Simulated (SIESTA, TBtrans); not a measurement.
# Transport through 17 atomic layers of ZnSe(001), Se-terminated, between Au(100) leads (relaxed at zero bias, lead layers held)

Aim: how much does the transmission of 17 atomic layers of ZnSe(001), Se-terminated, between Au(100) leads (relaxed at zero bias, lead layers held) hang on the level of theory, and what does each level cost? The current runs along the third cell vector; the first and last atoms are layers of the leads.

Method: PBE, numerical atomic orbitals (DZP), PseudoDojo norm-conserving files converted to PSML; other levels are named step by step, in the first sound run; inputs show where later runs differ, in SIESTA 5.4.2 and TBtrans 5.4.2.

### 1. Starting point

The cell holds 43 atoms: 26 Au, 9 Se and 8 Zn. Cell: a = 4.170 Å, b = 4.170 Å, c = 50.653 Å, α = 90.0°, β = 90.0°, γ = 90.0°. Regions: left electrode layer, 8 atoms (8 Au); scattering region, 27 atoms (10 Au, 9 Se and 8 Zn); right electrode layer, 8 atoms (8 Au). The structure's axis is c.

### 2. Relaxing the channel

The cell was put together by a script, and a conductance hangs on how the channel binds, so the channel relaxes first, in a cell of fixed length. The input lists the atoms that are held; the electrode layers are among them, since they must match the electrode run.

The input, RELAX.fdf:

```
SystemLabel RELAX
NumberOfAtoms 43
NumberOfSpecies 3
%block ChemicalSpeciesLabel
  1 79 Au
  2 34 Se
  3 30 Zn
%endblock ChemicalSpeciesLabel
LatticeConstant 1.0 Ang
%block LatticeVectors
  4.170000 0.000000 0.000000
  0.000000 4.170000 0.000000
  0.000000 0.000000 50.652576
%endblock LatticeVectors
AtomicCoordinatesFormat Ang
%block AtomicCoordinatesAndAtomicSpecies
  0.000000 0.000000 1.042500 1
  2.085000 2.085000 1.042500 1
  2.085000 0.000000 3.127500 1
  0.000000 2.085000 3.127500 1
  0.000000 0.000000 5.212500 1
  2.085000 2.085000 5.212500 1
  2.085000 0.000000 7.297500 1
  0.000000 2.085000 7.297500 1
  0.000000 0.000000 9.382500 1
  2.085000 2.085000 9.382500 1
  2.085000 0.000000 11.467500 1
  0.000000 2.085000 11.467500 1
  0.000000 0.000000 13.086875 2
  2.085000 0.000000 14.486489 3
  2.085000 2.085000 15.886103 2
  0.000000 2.085000 17.285717 3
  0.000000 0.000000 18.685331 2
  2.085000 0.000000 20.084946 3
  2.085000 2.085000 21.484560 2
  0.000000 2.085000 22.884174 3
  0.000000 0.000000 24.283788 2
  2.085000 0.000000 25.683402 3
  2.085000 2.085000 27.083016 2
  0.000000 2.085000 28.482630 3
  0.000000 0.000000 29.882244 2
  2.085000 0.000000 31.281859 3
  2.085000 2.085000 32.681473 2
  0.000000 2.085000 34.081087 3
  0.000000 0.000000 35.480701 2
  2.085000 0.000000 37.100076 1
  0.000000 2.085000 37.100076 1
  0.000000 0.000000 39.185076 1
  2.085000 2.085000 39.185076 1
  2.085000 0.000000 41.270076 1
  0.000000 2.085000 41.270076 1
  0.000000 0.000000 43.355076 1
  2.085000 2.085000 43.355076 1
  2.085000 0.000000 45.440076 1
  0.000000 2.085000 45.440076 1
  0.000000 0.000000 47.525076 1
  2.085000 2.085000 47.525076 1
  2.085000 0.000000 49.610076 1
  0.000000 2.085000 49.610076 1
%endblock AtomicCoordinatesAndAtomicSpecies
XC.Functional GGA
XC.Authors PBE
PAO.BasisSize DZP
PAO.EnergyShift 0.01 Ry
PAO.SplitNorm 0.15
Mesh.Cutoff 200 Ry
ElectronicTemperature 1200 K
Spin non-polarized
MaxSCFIterations 100
SCF.MustConverge false
SCF.DM.Tolerance 0.001
SCF.H.Tolerance 0.01 eV
SCF.Mixer.Method Pulay
SCF.Mixer.Weight 0.1
SCF.Mixer.History 8
WriteMullikenPop 1
%block kgrid.MonkhorstPack
  3 0 0 0.0
  0 3 0 0.0
  0 0 1 0.0
%endblock kgrid.MonkhorstPack
MD.TypeOfRun Broyden
MD.Steps 14
MD.MaxForceTol 0.1 eV/Ang
MD.MaxDispl 0.15 Ang
Geometry.Must.Converge false
WriteForces true
WriteMDXmol true
%block Geometry.Constraints
  atom [1 -- 8]
  atom [36 -- 43]
%endblock Geometry.Constraints
```

The run is started by

```
> OMP_NUM_THREADS=1 mpirun -n 4 siesta RELAX.fdf > relax.out
```

The program printed:

```text
[set-up: chosen lines alone; mixer, timer, moment and ruler lines and repeats of a warning are left out throughout]
                           *  WELCOME TO SIESTA  *
reinit: Reading from file RELAX.fdf
reinit: System Label: RELAX
Semicore shell(s) with  8 electrons included in the valence for Au
Semicore shell(s) with 10 electrons included in the valence for Se
Semicore shell(s) with  8 electrons included in the valence for Zn
%block PAO.Basis                 # Define Basis set
# WARNING: This information might be incomplete!
Au                    5                    # Species label, number of l-shells
 n=5   0   1                         # n, l, Nzeta
   2.437
   1.000
 n=6   0   2                         # n, l, Nzeta
   6.130      4.444
   1.000      1.000
 n=5   1   1                         # n, l, Nzeta
   2.867
   1.000
 n=6   1   1                         # n, l, Nzeta
   6.130
   1.000
 n=5   2   2                         # n, l, Nzeta
   4.668      3.122
   1.000      1.000
Se                    4                    # Species label, number of l-shells
 n=4   0   2                         # n, l, Nzeta
   4.566      3.195
   1.000      1.000
 n=4   1   2                         # n, l, Nzeta
   5.831      4.139
   1.000      1.000
 n=3   2   1                         # n, l, Nzeta
   2.360
   1.000
 n=4   2   1                         # n, l, Nzeta
   5.831
   1.000
Zn                    5                    # Species label, number of l-shells
 n=3   0   1                         # n, l, Nzeta
   2.063
   1.000
 n=4   0   2                         # n, l, Nzeta
   5.524      3.917
   1.000      1.000
 n=3   1   1                         # n, l, Nzeta
   2.281
   1.000
 n=4   1   1                         # n, l, Nzeta
   5.524
   1.000
 n=3   2   2                         # n, l, Nzeta
   3.525      2.132
   1.000      1.000
%endblock PAO.Basis
siesta: System type = bulk
initatomlists: Number of atoms, orbitals, and projectors:     43   808   956
redata: Spin configuration                          = none
redata: Mesh Cutoff                                 =   200.0000 Ry
redata: Max. number of SCF Iter                     =      100
Total number of electrons:   798.000000
siesta: k-grid: Number of k-points = 5
  [ 1 -- 8 ]
  [ 36 -- 43 ]
                        Begin Broyden opt. move =      0
Attempting to read DM from file... Failed...
InitMesh: MESH = 36 x 36 x 432 = 559872
InitMesh: Mesh cutoff (required, used) =   200.000   201.033 Ry
[...]
iscf     Eharris(eV)        E_KS(eV)     FreeEng(eV)     dDmax    Ef(eV) dHmax(eV)
   scf:    1  -179128.950043  -179681.908979  -179682.537207  1.793888  0.627675 78.649209
   scf:    2     6135.022596  -118881.882004  -118883.798316 13.374483  1.284119**********
   scf:    3  -183230.536836  -179463.799177  -179464.524928 13.220522 -0.028391127.957696
   scf:    4  -179573.270687  -179859.071633  -179859.596675  1.237331 -0.243762 66.345940
   scf:    5  -179847.783405  -179911.622385  -179912.073733  0.434944 -0.493074 34.111876
   scf:    6  -179522.876677  -179820.213042  -179820.674705  0.431999 -1.104632 99.025913
   scf:    7  -179973.378105  -179980.415356  -179980.915425  0.285379 -1.258838 13.848552
   scf:    8  -179993.995897  -179988.844613  -179989.337732  0.185703 -1.577088  7.134965
   scf:    9  -179989.991645  -179990.060414  -179990.541800  0.096738 -1.737880  6.922243
   scf:   10  -179989.894210  -179990.288501  -179990.771499  0.052494 -1.695035  5.257569
   scf:   11  -179990.596700  -179990.777474  -179991.264400  0.049582 -1.751383  1.942487
   scf:   12  -179990.414759  -179990.740069  -179991.230376  0.034421 -1.703128  2.269225
[... 96 or more further cycles, with the geometry moves between them ...]
   scf:    1  -179982.804897  -179988.836500  -179989.324463  0.060904 -2.040380 11.399880
   scf:    2   173404.423109   -62341.003818   -62341.594255 19.322577  0.804454**********
   scf:    3  -180153.849927  -179934.259937  -179934.710134 19.098371 -2.071570 55.064631
   scf:    4  -179999.325138  -179987.245858  -179987.722028  0.225367 -1.979122 16.809360
   scf:    5  -179989.001195  -179990.283714  -179990.770361  0.095073 -1.991596 10.159129
   scf:    6  -179990.944376  -179991.496812  -179991.987854  0.053984 -1.976916  3.065699
   scf:    7  -179991.692184  -179991.655614  -179992.147494  0.023695 -1.951730  1.255166
   scf:    8  -179991.699587  -179991.680988  -179992.172068  0.003840 -1.941801  0.845587
   scf:    9  -179991.700194  -179991.692632  -179992.183649  0.003792 -1.938195  0.527649
   scf:   10  -179991.698107  -179991.697239  -179992.188239  0.003735 -1.934821  0.121143
   scf:   11  -179991.697055  -179991.697182  -179992.188218  0.000668 -1.935095  0.127479
   scf:   12  -179991.697370  -179991.697394  -179992.188479  0.000693 -1.934939  0.006650
SCF Convergence by DM+H criterion
max |DM_out - DM_in|         :     0.0006927915
max |H_out - H_in|      (eV) :     0.0066500463
SCF cycle converged after 12 iterations
[...]
siesta: E_KS(eV) =          -179991.6974
[...]
Max    0.096640    constrained
[...]
outcoor: Relaxed atomic coordinates (Ang):
[...]
siesta: Final energy (eV):
siesta:  Band Struct. =  -28248.106372
siesta:       Kinetic =   69522.499545
siesta:       Hartree =  150682.749870
siesta:         Edftu =       0.000000
siesta:       Eso     =       0.000000
siesta:    Ext. field =       0.000000
siesta:         Exch. =  -27622.815052
siesta:         Corr. =   -1632.765467
siesta:     Bulk bias =       0.000000
siesta:   Exch.-corr. =  -29255.580519
siesta:  Ion-electron = -376221.112371
siesta:       Ion-ion =    5279.746082
siesta:       Ekinion =       0.000000
siesta: D3 dispersion =       0.000000
siesta:         Total = -179991.697394
siesta:         Fermi =      -1.934939
[...]
WARNING: BASIS_ENTHALPY and BASIS_HARRIS_ENTHALPY files are deprecated. They will be removed in future releases.
[...]
Job completed
Job completed
```

The job ended after 8.1 min (4 MPI ranks of Arm Neoverse V2, shared host; peak memory 1 GiB).

Relaxation path:

| step | energy less that of the first step (eV) |
| --- | --- |
| 1 | 0.0000 |
| 2 | -0.2791 |
| 3 | -0.6471 |
| 4 | -0.6927 |
| 5 | -0.7604 |
| 6 | -0.7790 |
| 7 | -0.7868 |

The atoms that moved most (Å):

| atom | dx | dy | dz | length |
| --- | --- | --- | --- | --- |
| Au31 | 0.000 | 0.000 | 0.224 | 0.224 |
| Au11 | 0.000 | 0.000 | -0.222 | 0.222 |
| Se13 | 0.000 | 0.000 | 0.166 | 0.166 |
| Se29 | 0.000 | 0.000 | -0.161 | 0.161 |
| Zn28 | 0.000 | 0.000 | -0.130 | 0.130 |
| Zn14 | 0.000 | 0.000 | 0.128 | 0.128 |
| Au33 | 0.000 | 0.000 | 0.097 | 0.097 |
| Au32 | 0.000 | 0.000 | 0.088 | 0.088 |

This step gave:

```
free energy                            : -179992.1885 eV
Fermi energy                           : -1.935 eV
orbitals                               : 808
largest force component on a free atom : 0.09664 eV/Å
geometry steps                         : 8
```

The path lists 7 of the run's 8 geometries; the energy of the last one is missing from the table. From the first geometry to the last the energy changes by -0.811 eV.

### 3. One principal layer of the lead

This step: PBE, numerical atomic orbitals (DZP), PseudoDojo norm-conserving files converted to PSML; periodic bulk run (SIESTA 5.4.2).

System of this step: principal layer of the lead. The cell holds 8 atoms: 8 Au. Cell: a = 4.170 Å, b = 4.170 Å, c = 8.340 Å, α = 90.0°, β = 90.0°, γ = 90.0°. The structure's axis is c.

The half-infinite leads enter through self-energies, which come from the Hamiltonian of one bulk principal layer. This run also gives the lead's Fermi level, to which the junction is matched.

The input, ELEC.fdf:

```
SystemLabel ELEC
NumberOfAtoms 8
NumberOfSpecies 3
%block ChemicalSpeciesLabel
  1 79 Au
  2 34 Se
  3 30 Zn
%endblock ChemicalSpeciesLabel
LatticeConstant 1.0 Ang
%block LatticeVectors
  4.170000 0.000000 0.000000
  0.000000 4.170000 0.000000
  0.000000 0.000000 8.340000
%endblock LatticeVectors
AtomicCoordinatesFormat Ang
%block AtomicCoordinatesAndAtomicSpecies
  0.000000 0.000000 1.042500 1
  2.085000 2.085000 1.042500 1
  2.085000 0.000000 3.127500 1
  0.000000 2.085000 3.127500 1
  0.000000 0.000000 5.212500 1
  2.085000 2.085000 5.212500 1
  2.085000 0.000000 7.297500 1
  0.000000 2.085000 7.297500 1
%endblock AtomicCoordinatesAndAtomicSpecies
XC.Functional GGA
XC.Authors PBE
PAO.BasisSize DZP
PAO.EnergyShift 0.01 Ry
PAO.SplitNorm 0.15
Mesh.Cutoff 300 Ry
ElectronicTemperature 300 K
Spin non-polarized
MaxSCFIterations 200
SCF.MustConverge true
SCF.DM.Tolerance 0.0001
SCF.H.Tolerance 0.001 eV
SCF.Mixer.Method Pulay
SCF.Mixer.Weight 0.05
SCF.Mixer.History 10
WriteMullikenPop 1
%block kgrid.MonkhorstPack
  6 0 0 0.0
  0 6 0 0.0
  0 0 12 0.0
%endblock kgrid.MonkhorstPack
Diag.ParallelOverK true
TS.HS.Save true
TS.DE.Save true
```

The run is started by

```
> OMP_NUM_THREADS=1 mpirun -n 4 siesta ELEC.fdf > periodic.lead.out
```

The program printed:

```text
[set-up: chosen lines alone; mixer, timer, moment and ruler lines and repeats of a warning are left out throughout]
                           *  WELCOME TO SIESTA  *
reinit: Reading from file ELEC.fdf
reinit: System Label: ELEC
Semicore shell(s) with  8 electrons included in the valence for Au
Semicore shell(s) with 10 electrons included in the valence for Se
Semicore shell(s) with  8 electrons included in the valence for Zn
%block PAO.Basis                 # Define Basis set
# WARNING: This information might be incomplete!
Au                    5                    # Species label, number of l-shells
 n=5   0   1                         # n, l, Nzeta
   2.437
   1.000
 n=6   0   2                         # n, l, Nzeta
   6.130      4.444
   1.000      1.000
 n=5   1   1                         # n, l, Nzeta
   2.867
   1.000
 n=6   1   1                         # n, l, Nzeta
   6.130
   1.000
 n=5   2   2                         # n, l, Nzeta
   4.668      3.122
   1.000      1.000
Se                    4                    # Species label, number of l-shells
 n=4   0   2                         # n, l, Nzeta
   4.566      3.195
   1.000      1.000
 n=4   1   2                         # n, l, Nzeta
   5.831      4.139
   1.000      1.000
 n=3   2   1                         # n, l, Nzeta
   2.360
   1.000
 n=4   2   1                         # n, l, Nzeta
   5.831
   1.000
Zn                    5                    # Species label, number of l-shells
 n=3   0   1                         # n, l, Nzeta
   2.063
   1.000
 n=4   0   2                         # n, l, Nzeta
   5.524      3.917
   1.000      1.000
 n=3   1   1                         # n, l, Nzeta
   2.281
   1.000
 n=4   1   1                         # n, l, Nzeta
   5.524
   1.000
 n=3   2   2                         # n, l, Nzeta
   3.525      2.132
   1.000      1.000
%endblock PAO.Basis
siesta: System type = bulk
initatomlists: Number of atoms, orbitals, and projectors:      8   152   200
redata: Spin configuration                          = none
redata: Mesh Cutoff                                 =   300.0000 Ry
redata: Max. number of SCF Iter                     =      200
Total number of electrons:   152.000000
siesta: k-grid: Number of k-points = 240
Attempting to read DM from file... Failed...
InitMesh: MESH = 48 x 48 x 90 = 207360
InitMesh: Mesh cutoff (required, used) =   300.000   321.851 Ry
[...]
iscf     Eharris(eV)        E_KS(eV)     FreeEng(eV)     dDmax    Ef(eV) dHmax(eV)
   scf:    1   -32185.910798   -32225.055074   -32225.065596  1.796731  0.693016 11.990292
   scf:    2   -32236.641173   -32230.953244   -32230.963551  0.103014  0.419524 10.613905
   scf:    3   -32260.927681   -32251.847213   -32251.854933  0.662901 -1.443272  0.136670
   scf:    4   -32251.781225   -32251.820534   -32251.828362  0.018868 -1.514937  0.263518
   scf:    5   -32251.868657   -32251.850413   -32251.858054  0.016492 -1.559256  0.049754
   scf:    6   -32251.846700   -32251.849534   -32251.857133  0.007368 -1.545263  0.079564
   scf:    7   -32251.851424   -32251.850924   -32251.858540  0.005021 -1.556453  0.006072
mix: Pulay -- inversion failed, > SVD [rank/size] 4 / 6
   scf:    8   -32251.850933   -32251.850933   -32251.858547  0.000454 -1.555685  0.001430
   scf:    9   -32251.850932   -32251.850932   -32251.858547  0.000003 -1.555665  0.001424
   scf:   10   -32251.850932   -32251.850932   -32251.858547  0.000007 -1.555657  0.001343
   scf:   11   -32251.850932   -32251.850932   -32251.858547  0.000006 -1.555649  0.001265
   scf:   12   -32251.850932   -32251.850932   -32251.858548  0.000097 -1.555519  0.000104
SCF Convergence by DM+H criterion
max |DM_out - DM_in|         :     0.0000974670
max |H_out - H_in|      (eV) :     0.0001039715
SCF cycle converged after 12 iterations
[...]
siesta: E_KS(eV) =           -32251.8509
[...]
Max    0.027535    constrained
[...]
siesta: Final energy (eV):
siesta:  Band Struct. =   -5007.516818
siesta:       Kinetic =    9241.665178
siesta:       Hartree =    5919.500859
siesta:         Edftu =       0.000000
siesta:       Eso     =       0.000000
siesta:    Ext. field =       0.000000
siesta:         Exch. =   -5336.336898
siesta:         Corr. =    -329.981047
siesta:     Bulk bias =       0.000000
siesta:   Exch.-corr. =   -5666.317945
siesta:  Ion-electron =  -22022.385210
siesta:       Ion-ion =  -19724.313815
siesta:       Ekinion =       0.000000
siesta: D3 dispersion =       0.000000
siesta:         Total =  -32251.850932
siesta:         Fermi =      -1.555519
[...]
WARNING: BASIS_ENTHALPY and BASIS_HARRIS_ENTHALPY files are deprecated. They will be removed in future releases.
[...]
Mulliken Atomic Populations:
Atom #   charge [q] valence [e]  Species
     1     0.000000   19.000000  Au
     2     0.000000   19.000000  Au
     3    -0.000000   19.000000  Au
     4     0.000000   19.000000  Au
     5    -0.000000   19.000000  Au
     6     0.000000   19.000000  Au
     7    -0.000000   19.000000  Au
     8    -0.000000   19.000000  Au
--------------------
 Total    -0.000000
[...]
Job completed
Job completed
```

Run time: 19 s. Hardware: 4 MPI ranks; peak memory 0.79 GiB.

Numbers from this step:

```
free energy                                    : -32251.8585 eV
Fermi energy                                   : -1.556 eV
orbitals                                       : 152
largest coupling past the next principal layer : 0 eV
```

SIESTA lists orbital radii in bohr. The longest on the lead's atoms, 6.13 bohr, is 3.24 Å, so two such orbitals overlap up to 6.49 Å; the nearest atoms of layers two apart are 10.63 Å apart. The projectors of the pseudopotentials let the Hamiltonian reach a little farther than the overlap.

A principal layer may touch only the next one. The stored Hamiltonian has no element past the next layer.

(Continued in part 2 of 3.)

[Logs are printed without paths, hosts, clocks, repeated set-up lines and the standing remarks that a program may print on its own settings, such as how far it seeks lower states.]

[Hosts, paths, dates, database ids (printed as entryN), source tags and the programs' standing remarks are cut or masked in the printed files.]

[The hand estimate by Mott's formula is printed only where it lies within 25 % of the full integral.]
